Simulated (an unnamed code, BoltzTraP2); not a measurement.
# Band extrema and thermoelectric coefficients of CsNaI2 (invented, started as alpha-NaFeO2)

Wanted: the gap, valleys, effective masses and constant-relaxation-time transport of CsNaI2 (invented, started as alpha-NaFeO2).

Calculated with the unnamed code; DFT PBE, scalar-relativistic, plane waves, PAW.

## (1) The starting structure

The structure is trigonal, space group R-3m (No. 166). The conventional cell has a = 5.013 Å, b = 5.013 Å, c = 24.560 Å, α = 90.00°, β = 90.00°, γ = 120.00°. Nearest to Na lie 6 I at 3.54 to 3.55 Å. Nearest to Cs lie 6 I at 3.54 to 3.55 Å. Nearest to I lie 3 Cs at 3.54 to 3.55 Å and 3 Na at 3.54 to 3.55 Å. Farther neighbours and most contacts between anions are not listed.

## (2) A first look on a coarse mesh

A coarse mesh with broad smearing shows cheaply whether there is a gap and how far the cell is from rest. The later settings follow from it.

The input, input.yaml:

```yaml
crystal:
  lattice:
    - [2.506694, 1.44724, 8.186827]
    - [-2.506694, 1.44724, 8.186827]
    - [0.0, -2.89448, 8.186827]
  atoms:
    - { symbol: Na, position: [1.0, 0.0, 0.0] }
    - { symbol: Cs, position: [0.5, 0.5, 0.5] }
    - { symbol: I, position: [0.25, 0.25, 0.25] }
    - { symbol: I, position: [0.75, 0.75, 0.75] }
kpoints:
  mp_grid: { grid: [6, 6, 6] }
hamiltonian:
  xc: pbe
scf:
  occupations: { method: gaussian, width: 0.1 }
output:
  forces: true
  stress: true
  eigenvalues: true
```

The run is started by

```bash
$ dft run input.yaml --threads 2 --pin off --max-ram 5120MiB --backend cpu --events-out ev --progress --plain --runs-dir out
```

Numbers of over 12 decimals in the logs are rounded to 6 here.

Log:

```text
basis.fft_grid_basis auto: the FFT boxes are laid along the combinations [[1, 0, -1], [0, 1, -1], [0, 0, 1]] of the cell's own vectors, 5.013, 5.013 and 8.683 Å long. The dense box has 36×36×60 points. Along the cell's own vectors, as sized, it would have 60×60×60, 2.78 times as many. Of the 12 symmetry operations that the crystal satisfies within crystal.symmetry.tolerance (time reversal apart; of a slab, those that [...]
Engine: dft, x86_64-unknown-linux-gnu
Pseudopotentials: kind: paw
Pseudopotential: Na, paw, valence charge 9, recommended cutoff 420 eV (normal), Na.paw
Pseudopotential: Cs, paw, valence charge 9, recommended cutoff 420 eV (normal), Cs.paw
Pseudopotential: I, paw, valence charge 17, recommended cutoff 420 eV (normal), I.paw
Functional definition: PBE
  parameter kappa = 0.804
  parameter beta = 0.066725
  exchange = pbe_x(kappa = kappa, mu = beta*pi^2/3)
  correlation = pbe_c(beta = beta)
Crystal: 4 atoms, lattice volume = 178.200 Å³
Basis set: ecut = 420 eV, 3525 PW (Γ), FFT grids on a1−a3, a2−a3, a3, exchange–correlation on 72×72×120 points (8 copies of the dense FFT grid, shifted against one another)
Bands: 32, of which v1, the nominal top of the filled ones, is band 26 counted from 1 (25 counted from 0)
Symmetry: 12 space group operations
Space group: R-3m (ITA 166), of the structure as read, at distance tolerance 5.6e-5 Å
k-points: 32 of 216
Non-local potential: Na, projectors of the file, l = 0: 3, l = 1: 2, l = 2: 1
Non-local potential: Cs, projectors of the file, l = 0: 3, l = 1: 2, l = 2: 2, l = 3: 2
Non-local potential: I, projectors of the file, l = 0: 2, l = 1: 2, l = 2: 2, l = 3: 2
PAW form: soft (Blöchl's): semilocal exchange-correlation on the pseudo side does not see the compensation charge
PAW one-centre angular grid: Na, 110 points (default); XC on 64 Gauss nodes
PAW one-centre angular grid: Cs, 194 points (default); XC on 64 Gauss nodes
PAW one-centre angular grid: I, 590 points (default); XC on 64 Gauss nodes
Initial density: superposition of atomic densities (neutral atoms: chi_scale 0, normalization atom), corrected by the library's trained network
Initial wavefunctions: pseudopotential atomic-orbital guess
Functional: x = pbe(κ = 0.804, μ = 0.219515), c = pbe(β = 0.066725)
SCF iter   1: F=—  HF=-22188.173364 eV  |F-HF|=—  |Δ(HF+E_count)|=         —  Δρ=5.30e-4  dr2=4.17e-3  ethr=1.77e-3  ⟨swp⟩=10.6  Hψ=5256  notcnv=0
preconditioner: auto → Resta (q_TF=auto, 2.222 Å⁻¹)  ε∞=2.7  [insulator: Δε(μ)=3.648 eV  Ē_g=10.118 eV  σ=0.100 eV  W_gap=1.00  n_scr=28 (ndim 8)  ℏωp=13.0 eV  f_vac=0.138  D(μ)=0.00/eV (n_scr^D=0)  ε∞_Penn≈2.7]
SCF iter   2: F=—  HF=-22188.172591 eV  |F-HF|=—  |Δ(HF+E_count)|=   7.73e-4  Δρ=2.48e-4  dr2=4.36e-4  ethr=8.03e-6  ⟨swp⟩=2.0  Hψ=1826  notcnv=0
SCF iter   3: F=—  HF=-22188.172616 eV  |F-HF|=—  |Δ(HF+E_count)|=   2.47e-5  Δρ=1.13e-4  dr2=5.87e-5  ethr=8.39e-7  ⟨swp⟩=2.0  Hψ=1190  notcnv=0
automatic band count: iteration 3 solves 31 bands in place of 32: the levels show a gap, and the empty bands left out lie too high to hold charge; the band table lists the bands solved (type scf.n_extra_bands for more)
SCF iter   4: F=—  HF=-22188.172609 eV  |F-HF|=—  |Δ(HF+E_count)|=   6.12e-6  Δρ=3.52e-5  dr2=2.75e-6  ethr=1.13e-7  ⟨swp⟩=2.0  Hψ=1353  notcnv=0
SCF iter   5: F=—  HF=-22188.172615 eV  |F-HF|=—  |Δ(HF+E_count)|=   5.22e-6  Δρ=8.53e-6  dr2=1.41e-7  ethr=5.28e-9  ⟨swp⟩=2.0  Hψ=1372  notcnv=0
SCF iter   6: F=-22188.172615 eV  HF=-22188.172615 eV  |F-HF|=4.25e-8  |Δ(HF+E_count)|=   3.24e-7  Δρ=3.14e-6  dr2=1.83e-8  ethr=1.92e-10  ⟨swp⟩=9.6  Hψ=4367  notcnv=0
SCF 1 converged in 6 iterations: F = -22188.172615 eV  dr2 = 1.83e-8
  greatest PAW one-centre occupation: 0.999 electrons in one spin orbital (limit 2), on the Na atom at site 0 (counted from 0), in its partial waves of l = 0
SCF converged after 6 iterations
Free energy (F): -22188.172615 eV
Harris-Foulkes:  -22188.172615 eV  (|F-HF|=4.25e-8)
Internal energy: -22188.172615 eV  (E = F + TS)
E sigma→0 (E₀):  -22188.172615 eV
Fermi energy:    4.379653 eV
--- Per-component energies (eV) ---
  E_band       = -1087.349537
  E_kinetic    = 643.076034
  E_local      = -6114.209417  (includes V_loc(G=0)·N_el)
  E_nonlocal   = -35.171317
  E_hartree    = 2875.597518
  E_xc         = -470.801238
  E_vxc        = -435.563579  (∫ρ·V_xc dr)
  E_paw        = -14964.065591  (= ΣΔE_a)
  E_vpaw       = -896.674797  (= ΣTr[D̂ρ^β])
  E_aug_tail   = -0.000048  (compensation charges beyond the density's cutoff)
  E_ewald      = -4122.598555
  E_smearing   = -0.000000  (= −TS)
  E_closure    = -0.000000  (closes the sum)
  Σ components = -22188.172615   (vs F -22188.172615, Δ=0.00e0)
--- Forces (eV/Å), atoms counted from 1 ---
  atom   1  Na    -0.00000000    -0.00000000    -0.00000000
  atom   2  Cs    -0.00000000     0.00000000    -0.00000000
  atom   3  I      0.00000000     0.00000000     0.93433989
  atom   4  I     -0.00000000    -0.00000000    -0.93433989
  max |Σ_I F_I| component: 1.11e-16 eV/Å
--- Stress (GPa, compression-positive) ---
        1.622989       0.000000       0.000000
        0.000000       1.622989       0.000000
        0.000000       0.000000       1.503537
  P = ⅓ Tr σ = 1.5832 GPa (15.832 kbar)
--- Band table (eV; the first three rows and the last of 32) ---
  k-point 0: bands = [... 22 lower, 2.1244, 2.5373, 2.5508, 2.5508, 6.2066, 8.0954, 8.7165, 8.7643, ... 1 higher]
  k-point 1: bands = [... 22 lower, 2.1060, 2.2054, 2.5010, 2.5118, 6.7394, 8.0939, 8.6016, 9.0210, ... 1 higher]
  k-point 2: bands = [... 22 lower, 2.0364, 2.0665, 2.3199, 2.4735, 7.4232, 7.8002, 9.0312, 9.2690, ... 1 higher]
  k-point 31: bands = [... 22 lower, 2.1915, 2.1915, 2.4739, 2.4739, 7.1817, 7.4977, 8.6756, 8.8447, ... 1 higher]
```

It took 3 s on 2 threads of Intel Xeon Platinum 8488C (Sapphire Rapids), shared host; peak memory 0.56 GiB.

Numbers from this step:

```
free energy                         : -22188.1726 eV
pressure                            : 1.583 GPa
energy per atom                     : -5547.0432 eV
volume per atom                     : 44.55 Å³
VBM k                               : 0, 0, 0
CBM k                               : 0, 0, 0
gap on the ground-state mesh        : 3.656 eV
direct gap on the ground-state mesh : 3.656 eV
```

Force by atom:

| atom | x (eV/Å) | y (eV/Å) | z (eV/Å) | size |
| --- | --- | --- | --- | --- |
| Na1 | 0.000 | 0.000 | 0.000 | 0.000 |
| Cs2 | 0.000 | 0.000 | 0.000 | 0.000 |
| I3 | 0.000 | 0.000 | 0.934 | 0.934 |
| I4 | 0.000 | 0.000 | -0.934 | 0.934 |

The cell starts compressed (1.6 GPa), and the mesh shows a gap of 3.66 eV.

## (3) Rough relaxation

The start is far from rest, so a rough relaxation on the coarse mesh comes first.

input.yaml, as its differences from that of step 2:

```diff
@@ -20 +20,6 @@
   eigenvalues: true
+relax:
+  adjacent_minimum: "off"
+  f_tol: 0.05
+  max_steps: 80
+  cell: { stress_tol: 0.5 }
```

Log:

```text
[...]
Crystal: 4 atoms, lattice volume = 178.200 Å³
Basis set: ecut = 420 eV, 3525 PW (Γ), FFT grids on a1−a3, a2−a3, a3, exchange–correlation on 72×72×120 points (8 copies of the dense FFT grid, shifted against one another)
Bands: 32, of which v1, the nominal top of the filled ones, is band 26 counted from 1 (25 counted from 0)
Symmetry: 12 space group operations
[...]
k-points: 32 of 216
[...]
SCF iter   1: F=—  HF=-22188.173364 eV  |F-HF|=—  |Δ(HF+E_count)|=         —  Δρ=5.30e-4  dr2=4.17e-3  ethr=1.77e-3  ⟨swp⟩=10.6  Hψ=5256  notcnv=0
[...]
SCF iter   6: F=-22188.172615 eV  HF=-22188.172615 eV  |F-HF|=4.26e-8  |Δ(HF+E_count)|=   3.24e-7  Δρ=3.14e-6  dr2=1.83e-8  ethr=1.92e-10  ⟨swp⟩=11.6  Hψ=4803  notcnv=0
SCF 1 converged in 6 iterations: F = -22188.172615 eV  dr2 = 1.83e-8
[...]
relax step   1: F+E_penalty+E_count = -22188.17261503 eV  Δ(F+E_penalty+E_count) = +0.000e0 eV  max|allowed force component| = 9.343e-1 eV/Å  Δτ_max = 0.0000 Å  P = +1.583 GPa  Ω = 178.200 Å³  (6 SCF iters, dr2 threshold 1.00e-7 eV, accepted)
Crystal: 4 atoms, lattice volume = 184.605 Å³
Basis set: ecut = 420 eV, 3609 PW (Γ), FFT grids on a1−a3, a2−a3, a3, exchange–correlation on 72×72×120 points (8 copies of the dense FFT grid, shifted against one another)
[...]
iter 1 solved again at ethr=2.20e-4 eV; its pass at ethr=3.10e-3 eV (dr2=1.14e-1 eV) is discarded
[...]
SCF iter   6: F=-22188.471440 eV  HF=-22188.471440 eV  |F-HF|=8.57e-8  |Δ(HF+E_count)|=   2.62e-6  Δρ=5.24e-6  dr2=6.21e-8  ethr=7.69e-10  ⟨swp⟩=9.3  Hψ=5206  notcnv=0
SCF 2 converged in 6 iterations: F = -22188.471440 eV  dr2 = 6.21e-8
relax step   2: F+E_penalty+E_count = -22188.47144002 eV  Δ(F+E_penalty+E_count) = -2.988e-1 eV  max|allowed force component| = 4.168e-1 eV/Å  Δτ_max = 0.1950 Å  P = +0.387 GPa  Ω = 184.605 Å³  energy of the carried Pulay correction = -3.164e-4 eV  (6 SCF iters, dr2 threshold 4.00e-7 eV, accepted)
Crystal: 4 atoms, lattice volume = 185.919 Å³
Basis set: ecut = 420 eV, 3647 PW (Γ), FFT grids on a1−a3, a2−a3, a3, exchange–correlation on 72×72×120 points (8 copies of the dense FFT grid, shifted against one another)
[...]
SCF iter   6: F=-22188.555184 eV  HF=-22188.555185 eV  |F-HF|=9.66e-8  |Δ(HF+E_count)|=   2.32e-6  Δρ=1.19e-5  dr2=3.53e-7  ethr=7.69e-10  ⟨swp⟩=9.6  Hψ=5218  notcnv=0
SCF 3 converged in 6 iterations: F = -22188.555184 eV  dr2 = 3.53e-7
relax step   3: F+E_penalty+E_count = -22188.55518444 eV  Δ(F+E_penalty+E_count) = -8.374e-2 eV  max|allowed force component| = 3.199e-2 eV/Å  Δτ_max = 0.1716 Å  P = -0.016 GPa  Ω = 185.919 Å³  energy of the carried Pulay correction = -3.800e-4 eV  (6 SCF iters, dr2 threshold 4.00e-7 eV, accepted)
[...]
SCF iter   6: F=-22188.555507 eV  HF=-22188.555507 eV  |F-HF|=5.34e-9  |Δ(HF+E_count)|=   2.60e-7  Δρ=1.05e-6  dr2=2.95e-9  ethr=7.69e-12  ⟨swp⟩=7.9  Hψ=4674  notcnv=0
SCF 4 converged in 6 iterations: F = -22188.555507 eV  dr2 = 2.95e-9
relax step   4: F+E_penalty+E_count = -22188.55550712 eV  Δ(F+E_penalty+E_count) = -3.227e-4 eV  max|allowed force component| = 3.143e-2 eV/Å  Δτ_max = 0.0000 Å  P = -0.018 GPa  Ω = 185.919 Å³  stress off target by 1.15e-1 GPa  SCF on the basis re-selected at this cell (its energy is not comparable with the rows above)  (6 SCF iters)
basis re-selected at this cell: Δ(F+E_penalty+E_count) = -3.227e-4 eV, ΔP = -0.002 GPa vs the last step (what re-selecting the basis moved, of the pressure what is left beyond the Pulay correction that the steps carried, after the strain that the cell walked since its last selection, with what the two solves' SCF thresholds leave and, on support functions, any second-order correction that the steps lacked; it is no m [...]
SCF converged after 6 iterations
Free energy (F): -22188.555507 eV
[...]
Internal energy: -22188.555507 eV  (E = F + TS)
E sigma→0 (E₀):  -22188.555507 eV
Fermi energy:    4.159639 eV
[...]
--- Forces (eV/Å), atoms counted from 1 ---
  atom   1  Na     0.00000000     0.00000000     0.00000000
  atom   2  Cs    -0.00000000     0.00000000     0.00000000
  atom   3  I      0.00000000     0.00000000     0.03142584
  atom   4  I     -0.00000000    -0.00000000    -0.03142584
  max |Σ_I F_I| component: 6.94e-18 eV/Å
--- Stress (GPa, compression-positive) ---
       -0.084505       0.000000       0.000000
        0.000000      -0.084505       0.000000
        0.000000       0.000000       0.114898
  P = ⅓ Tr σ = -0.0180 GPa (-0.180 kbar)
--- Band table (eV; the first three rows and the last of 32) ---
  k-point 0: bands = [... 22 lower, 1.9852, 2.2961, 2.2961, 2.4038, 5.9155, 7.6604, 7.7456, 8.3973, ... 2 higher]
  k-point 1: bands = [... 22 lower, 1.9203, 1.9835, 2.2698, 2.3095, 6.4980, 7.6612, 7.9940, 8.5406, ... 2 higher]
  k-point 2: bands = [... 22 lower, 1.7320, 1.7919, 2.1938, 2.2258, 7.2988, 7.4133, 8.3159, 8.8328, ... 2 higher]
  k-point 31: bands = [... 22 lower, 2.1041, 2.1041, 2.1675, 2.1675, 6.9771, 7.1538, 7.3279, 8.5730, ... 2 higher]
--- Relaxed structure (3 steps of the walk, 3 accepted, 1 SCFs on fresh bases) ---
  F+E_penalty+E_count = -22188.55550712 eV   max|allowed force component| = 3.143e-2 eV/Å   (the final SCF, on the basis selected at the relaxed cell)
  cell:  # Å, volume = 185.9190 Å³
    - [2.528630, 1.459905, 8.393879]
    - [-2.528630, 1.459905, 8.393879]
    - [2.0627535923367143e-17, -2.919810, 8.393879]
  atoms:
    - { symbol: Na, position: [1.0, -5.551115123125783e-17, 0.0] }
    - { symbol: Cs, position: [0.500000, 0.500000, 0.500000] }
    - { symbol: I, position: [0.264928, 0.264928, 0.264928] }
    - { symbol: I, position: [0.735072, 0.735072, 0.735072] }
```

The job ended after 14 s (2 threads; peak memory 0.6 GiB; 28 s of CPU time).

Step by step:

| step | energy less that of the first step (eV) | largest force component (eV/Å) | pressure (GPa) | volume (Å³) |
| --- | --- | --- | --- | --- |
| 1 | 0.0000 | 0.9343 | 1.58 | 178.20 |
| 2 | -0.2988 | 0.4168 | 0.39 | 184.61 |
| 3 | -0.3826 | 0.0320 | -0.02 | 185.92 |
| 4* | -0.3829 | 0.0314 | -0.02 | 185.92 |

Relaxation steps marked * repeat the geometry before them on a plane-wave basis chosen anew for their cell, so energy and pressure can jump there.

The run keeps the 12 symmetry operations that it works with, so distortions that break them were not tested.

| conventional cell, symmetrised | before | after | change |
| --- | --- | --- | --- |
| a (Å) | 5.013 | 5.057 | +0.9 % |
| b (Å) | 5.013 | 5.057 | +0.9 % |
| c (Å) | 24.560 | 25.182 | +2.5 % |
| volume (Å³/atom) | 44.55 | 46.48 | +4.3 % |

The atoms that moved most (Å, as changes of fractional coordinates times the final cell):

| atom | dx | dy | dz | length |
| --- | --- | --- | --- | --- |
| I4 | 0.000 | 0.000 | -0.376 | 0.376 |
| I3 | 0.000 | 0.000 | 0.376 | 0.376 |

Final coordinates:

```xyz
4
Lattice="2.5286 1.4599 8.3939 -2.5286 1.4599 8.3939 0.0000 -2.9198 8.3939" Properties=species:S:1:pos:R:3 pbc="T T T"
Na    2.5286    1.4599    8.3939
Cs    0.0000    0.0000   12.5908
I     0.0000    0.0000    6.6713
I     0.0000    0.0000   18.5103
```

This step gave:

```yaml
free_energy: -22188.5555 eV
pressure: -0.01804 GPa
energy_per_atom: -5547.1389 eV
volume_per_atom: 46.48 Å³
gap_on_the_ground_state_mesh: 3.512 eV
direct_gap_on_the_ground_state_mesh: 3.512 eV
```

The relaxation ends with a largest force component of 0.031 eV/Å and a pressure of -0.02 GPa.

## (4) Relaxation

Gaps and masses hang on the geometry, which is therefore relaxed at this level first.

The input, input.yaml:

```yaml
crystal:
  lattice:
    - [2.5286296186, 1.459904991, 8.3938787703]
    - [-2.5286296186, 1.459904991, 8.3938787703]
    - [0.0, -2.919809982, 8.3938787703]
  atoms:
    - { symbol: Na, position: [1.0, 0.0, 0.0] }
    - { symbol: Cs, position: [0.5, 0.5, 0.5] }
    - { symbol: I, position: [0.2649277532, 0.2649277532, 0.2649277532] }
    - { symbol: I, position: [0.7350722468, 0.7350722468, 0.7350722468] }
kpoints:
  mp_grid: { grid: [6, 6, 6] }
hamiltonian:
  xc: pbe
scf:
  occupations: { method: gaussian, width: 0.02 }
output:
  forces: true
  stress: true
  eigenvalues: true
relax:
  adjacent_minimum: "off"
  f_tol: 0.005
  max_steps: 80
  cell: { stress_tol: 0.05 }
```

Log:

```text
[...]
Crystal: 4 atoms, lattice volume = 185.919 Å³
Basis set: ecut = 420 eV, 3647 PW (Γ), FFT grids on a1−a3, a2−a3, a3, exchange–correlation on 72×72×120 points (8 copies of the dense FFT grid, shifted against one another)
Bands: 32, of which v1, the nominal top of the filled ones, is band 26 counted from 1 (25 counted from 0)
Symmetry: 12 space group operations
[...]
--- Relaxed structure (4 steps of the walk, 4 accepted, 1 SCFs on fresh bases) ---
[...]
cell:  # Å, volume = 184.8296 Å³
    - [2.505880, 1.446771, 8.496896]
    - [-2.505880, 1.446771, 8.496896]
    - [0, -2.893541, 8.496896]
  atoms:
    - { symbol: Na, position: [1.0, 5.551115123125783e-17, 0.0] }
    - { symbol: Cs, position: [0.500000, 0.500000, 0.500000] }
    - { symbol: I, position: [0.265343, 0.265343, 0.265343] }
    - { symbol: I, position: [0.734657, 0.734657, 0.734657] }
[key lines of the parts left out:]
SCF converged after 7 iterations
Free energy (F): -22188.557645 eV
Fermi energy:    4.204960 eV
P = ⅓ Tr σ = 0.0107 GPa (0.107 kbar)
```

Run time: 18 s. Hardware: 2 threads; peak memory 0.62 GiB.

Relaxation path:

| step | energy less that of the first step (eV) | largest force component (eV/Å) | pressure (GPa) | volume (Å³) |
| --- | --- | --- | --- | --- |
| 1 | 0.0000 | 0.0314 | -0.02 | 185.92 |
| 2 | -0.0010 | 0.0143 | -0.02 | 185.77 |
| 3 | -0.0021 | 0.0101 | -0.02 | 185.26 |
| 4 | -0.0022 | 0.0043 | 0.01 | 184.83 |
| 5* | -0.0021 | 0.0043 | 0.01 | 184.83 |

Relaxation steps marked * repeat the geometry before them on a plane-wave basis chosen anew for their cell, so energy and pressure can jump there.

Forces are held to the 12 operations that the run works with; a distortion that breaks them can't arise in this run.

| conventional cell, symmetrised | before | after | change |
| --- | --- | --- | --- |
| a (Å) | 5.057 | 5.012 | -0.9 % |
| b (Å) | 5.057 | 5.012 | -0.9 % |
| c (Å) | 25.182 | 25.491 | +1.2 % |
| volume (Å³/atom) | 46.48 | 46.21 | -0.6 % |

The atoms that moved most (Å, as changes of fractional coordinates times the final cell):

| atom | dx | dy | dz | length |
| --- | --- | --- | --- | --- |
| I3 | 0.000 | 0.000 | 0.011 | 0.011 |
| I4 | 0.000 | 0.000 | -0.011 | 0.011 |

The relaxed structure:

```cif
data_structure
_symmetry_space_group_name_H-M 'P 1'
_symmetry_Int_Tables_number 1
_cell_length_a 8.9761
_cell_length_b 8.9761
_cell_length_c 8.9761
_cell_angle_alpha 32.422
_cell_angle_beta 32.422
_cell_angle_gamma 32.422
_cell_volume 184.83
loop_
_atom_site_label
_atom_site_type_symbol
_atom_site_fract_x
_atom_site_fract_y
_atom_site_fract_z
_atom_site_occupancy
Na1 Na 0.00000 0.00000 0.00000 1
Cs2 Cs 0.50000 0.50000 0.50000 1
I3 I 0.26534 0.26534 0.26534 1
I4 I 0.73466 0.73466 0.73466 1
```

Numbers from this step:

- free energy: -22188.5576 eV
- pressure: 0.01073 GPa
- energy per atom: -5547.1394 eV
- volume per atom: 46.21 Å³
- gap on the ground-state mesh: 3.532 eV
- direct gap on the ground-state mesh: 3.532 eV

The relaxation ends with a largest force component of 0.0043 eV/Å and a pressure of 0.01 GPa.

[end of part 1 of 3]

[Launcher and loader lines and one remark on files are left out of these logs.]

[Logs are printed without paths, hosts, clocks, repeated set-up lines and the standing remarks that a program may print on its own settings, such as how far it seeks lower states.]

[Hosts, paths, dates, database ids (printed as entryN), source tags and the programs' standing remarks are cut or masked in the printed files.]
